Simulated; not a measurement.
# Scatterers in a linear Se chain, part 6 of 6

Aim: how strongly do single defects scatter electrons in this chain?

DFT PBEsol, plane waves, PAW; relaxation of a chain's period (the session's first sound run).

So far, transmission at the energy nearest the Fermi level, one spin: step 5 (transmission between the leads, 14 atoms) 2.20; step 8 (transmission between the leads, 15 atoms) 0.291; step 11 (transmission, 16 atoms) 0.757.

## (13) A repeat with changed settings

This step: DFT PBEsol, plane waves, PAW; transmission of a junction in a chain; changed: scf.mixing.algorithm = "broyden", scf.mixing.beta = 0.3, scf.mixing.ndim = 4.

System of this step: linear Se chain, two Se replaced by Bi, 2 periods apart. The cell holds 14 atoms: 12 Se and 2 Bi. Cell: a = 7.500 Å, b = 7.500 Å, c = 33.894 Å, α = 90.0°, β = 90.0°, γ = 90.0°. Regions: held atoms, 8 atoms (8 Se); free atoms, 6 atoms (4 Se and 2 Bi). Vacuum lies along a and b. The structure's axis is c.

The atoms of the transmission run (two Se replaced by Bi, 2 periods apart) are kept and the input is varied, to see whether the result depends on it. The ELF is not written this time.

Contents of input.yaml:

```yaml
crystal:
  lattice:
    - [7.5, 0.0, 0.0]
    - [0.0, 7.5, 0.0]
    - [0.0, 0.0, 33.8943340126]
  atoms:
    - { symbol: Se, position: [0.5, 0.5, 0.0] }
    - { symbol: Se, position: [0.5, 0.5, 0.069304323] }
    - { symbol: Se, position: [0.5, 0.5, 0.138608645] }
    - { symbol: Se, position: [0.5, 0.5, 0.207912968] }
    - { symbol: Se, position: [0.5, 0.5, 0.2780062864] }
    - { symbol: Se, position: [0.5, 0.5, 0.3474660323] }
    - { symbol: Bi, position: [0.5, 0.5, 0.4228600629] }
    - { symbol: Se, position: [0.5, 0.5, 0.5002651578] }
    - { symbol: Bi, position: [0.5, 0.5, 0.5776802423] }
    - { symbol: Se, position: [0.5, 0.5, 0.6530613047] }
    - { symbol: Se, position: [0.5, 0.5, 0.72278271] }
    - { symbol: Se, position: [0.5, 0.5, 0.792087032] }
    - { symbol: Se, position: [0.5, 0.5, 0.861391355] }
    - { symbol: Se, position: [0.5, 0.5, 0.930695677] }
kpoints:
  mp_grid: { grid: [1, 1, 4] }
scf:
  occupations: { method: fermi_dirac, width: 0.05 }
  mixing: { algorithm: broyden, beta: 0.3, ndim: 4 }
hamiltonian:
  xc: pbesol
output:
  transmission:
    e_range: [-2, 2]
    de: 0.035
    kmesh: [1, 1]
    reduced_basis: true
    leads: [[13, 0]]
  dos: { projected: true, e_range: [-4, 3] }
  write_potential: true
  write_density: true
  volumetric_format: npy
```

The run is started by

```sh
$ dft run input.yaml --threads 4 --pin off --max-ram 8192MiB --backend cpu --events-out ev --progress --plain --runs-dir out
```

Numbers of over 12 decimals in the logs are rounded to 6 here.

What it wrote:

```text
[...]
Crystal: 14 atoms, lattice volume = 1906.556 Å³
Basis set: ecut = 420 eV, 37297 PW (Γ)
Bands: 134, of which v1, the nominal top of the filled ones, is band 111 counted from 1 (110 counted from 0)
Symmetry: 8 space group operations
[...]
k-points: 3 of 4 (time reversal used)
[...]
SCF iter   1: F=—  HF=-89564.125735 eV  |F-HF|=—  |Δ(HF+E_count)|=         —  Δρ=3.33e-3  dr2=1.01e0  ethr=1.77e-3  ⟨swp⟩=6.7  Hψ=1474  notcnv=0  defer=7
[...]
SCF iter  10: F=-89564.045576 eV  HF=-89564.045576 eV  |F-HF|=2.47e-7  |Δ(HF+E_count)|=   4.46e-7  Δρ=1.75e-6  dr2=8.42e-8  ethr=4.50e-11  ⟨swp⟩=13.3  Hψ=1486  notcnv=0
SCF 1 converged in 10 iterations: F = -89564.045576 eV  dr2 = 8.42e-8
[...]
transmission: 42 of 252 steps passed
transmission: 84 of 252 steps passed
[...]
transmission: 252 of 252 steps passed
[...]
SCF converged after 10 iterations
Stability not checked: this state was not tested for a lower state beside it, because the mixer in use, unlike msr1, does not test its closes by its own steps (another_mixer; see scf.mixing.algorithm and scf.lower_state_search)
Free energy (F): -89564.045576 eV
[...]
Internal energy: -89563.956528 eV  (E = F + TS)
E sigma→0 (E₀):  -89564.001052 eV
Entropy (-TS):   -0.089048 eV (-6.361 meV/atom)
Fermi energy:    -2.598238 eV
[...]
--- Band table (eV) ---
  k-point 0: bands = [... 107 lower, -3.4928, -3.1323, -2.7812, -2.7812, -2.6076, -2.6076, -1.9102, -1.9102, ... 19 higher]
  k-point 1: bands = [... 107 lower, -3.4123, -2.9100, -2.9100, -2.6835, -2.4660, -2.4660, -2.0591, -2.0591, ... 19 higher]
  k-point 2: bands = [... 107 lower, -3.3258, -3.0140, -3.0140, -2.3025, -2.3025, -2.2492, -2.2151, -2.2151, ... 19 higher]
--- Transmission ---
  basis      : 497 plane waves across, 42 finite elements along
  points     : 1, standing for a mesh of 1 x 1
[...]
filled         : 4.1 meV under the level at which it is neutral
    channels       : 3.000000e0 a spin
[...]
junction   : crystal 0 to crystal 0, -1.88 to 29.67 Å
    transmission   : 2.201719e0 a spin
[...]
conductance    : 3.0360e14 S/m² at 300 K (3.0367e14 on every other energy)
[...]
resistance     : 8.7392e-4 Ω µm² beyond half of each lead's own
```

It took 55 s on 4 threads of Arm Neoverse V1, shared host; peak memory 3 GiB; 2.8 min of CPU time.

Numbers from this step:

| Quantity | Value |
| --- | --- |
| energy at zero smearing | -89564.0011 eV |
| transmission at the energy nearest the Fermi level, one spin | 2.202 |
| step of the lead's Hamiltonian | 66 meV |
| conductance of the junction | 2.204 G₀ |

The transmission, one spin by energy, zero at the Fermi level:

```tsv
energy (eV)	transmission, one spin
-2.000	2.37
-1.790	1.64
-1.615	1.42
-1.405	1.31
-1.195	1.27
-0.985	1.25
-0.810	1.26
-0.600	1.36
-0.390	1.58
-0.215	1.87
-0.005	2.20
0.205	2.40
0.415	2.57
0.590	2.71
0.800	2.29
1.010	0.717
1.185	0.719
1.395	0.724
1.605	0.730
1.815	0.738
```

Table of open channels of the lead, one spin by energy, zero at the Fermi level:

```tsv
energy (eV)	open channels of the lead, one spin
-2.000	3
-1.895	3
-1.790	3
-1.685	3
-1.615	3
-1.510	3
-1.405	3
-1.300	3
-1.195	3
-1.090	3
-0.985	3
-0.915	3
-0.810	3
-0.705	3
-0.600	3
-0.495	3
-0.390	3
-0.285	3
-0.215	3
-0.110	3
-0.005	3
0.100	3
0.205	3
0.310	3
0.415	3
0.485	3
0.590	3
0.695	3
0.800	3
0.905	3
1.010	1
1.115	1
1.185	1
1.290	1
1.395	1
1.500	1
1.605	1
1.710	1
1.815	1
1.885	1
```

It took 55 s against 53 s for the run it varies, and the conductance is 2.20 G₀ against 2.20 G₀.

The transmission at the energy nearest the Fermi level, one spin, channels at the energy nearest the Fermi level, one spin, step of the lead's Hamiltonian and conductance of the junction stay within 0.2 % plus 0.001 of the run it varies.

## (14) Results

```
conductance of the perfect wire                     : 3.00 G₀
conductance, two Se replaced by Bi, 2 periods apart : 2.20 G₀
thermopower, two Se replaced by Bi, 2 periods apart : -4.09 μV/K
conductance, Li placed at the side, bridge site     : 0.280 G₀
thermopower, Li placed at the side, bridge site     : -0.542 μV/K
conductance, HH set into the chain                  : 0.757 G₀
thermopower, HH set into the chain                  : 0.223 μV/K
```

**Reading.** The lowest conductance comes with Li placed at the side, bridge site (0.280 G₀) and the highest with two Se replaced by Bi, 2 periods apart (2.20 G₀). With two Se replaced by Bi, 2 periods apart, 73 % of the conductance of that run's own lead (3.00 G₀) is left. With Li placed at the side, bridge site, 9 % of the conductance of that run's own lead (3.00 G₀) is left, so it blocks most of the current. With HH set into the chain, 25 % of the conductance of that run's own lead (3.00 G₀) is left. Transport is coherent and elastic here: the atoms are frozen, so scattering by vibrations plays no part. With Li placed at the side, bridge site several atoms of the wire itself moved far in the relaxation, so the changed stretch between the held leads may scatter as well as the defect. Adsorbates are named by the site where they were placed; the distances after each relaxation show where they ended. The free region is short: held atoms still bear up to 1.0 eV/Å after a relaxation, and in that cell it isn't centred on the defect. Spin-orbit coupling is left out, which matters for the bands of heavy atoms. In 4 runs the program finds the step of the lead's Hamiltonian too large, so longer leads may change the transmission. One term of the program's error estimate for a conductance, of a junction or of the perfect wire, reaches 16 % in this session. The adsorbed Li moved by 2.3 Å in the relaxation, so the site named is where it was put. A cell with an odd number of electrons ran without spin; a level of the scatterer near the Fermi level could split if spin were allowed. The program marked the mesh across the current as unconverged: one point across may be too few, as where atoms come near their images or a face has no vacuum. The lead's cell of one atom keeps the chain straight and evenly spaced; a zigzag or dimerised form may lie lower.

[Logs are printed without paths, hosts, clocks, repeated set-up lines and the standing remarks that a program may print on its own settings, such as how far it seeks lower states.]

[Hosts, paths, dates, database ids (printed as entryN), source tags and the programs' standing remarks are cut or masked in the printed files.]
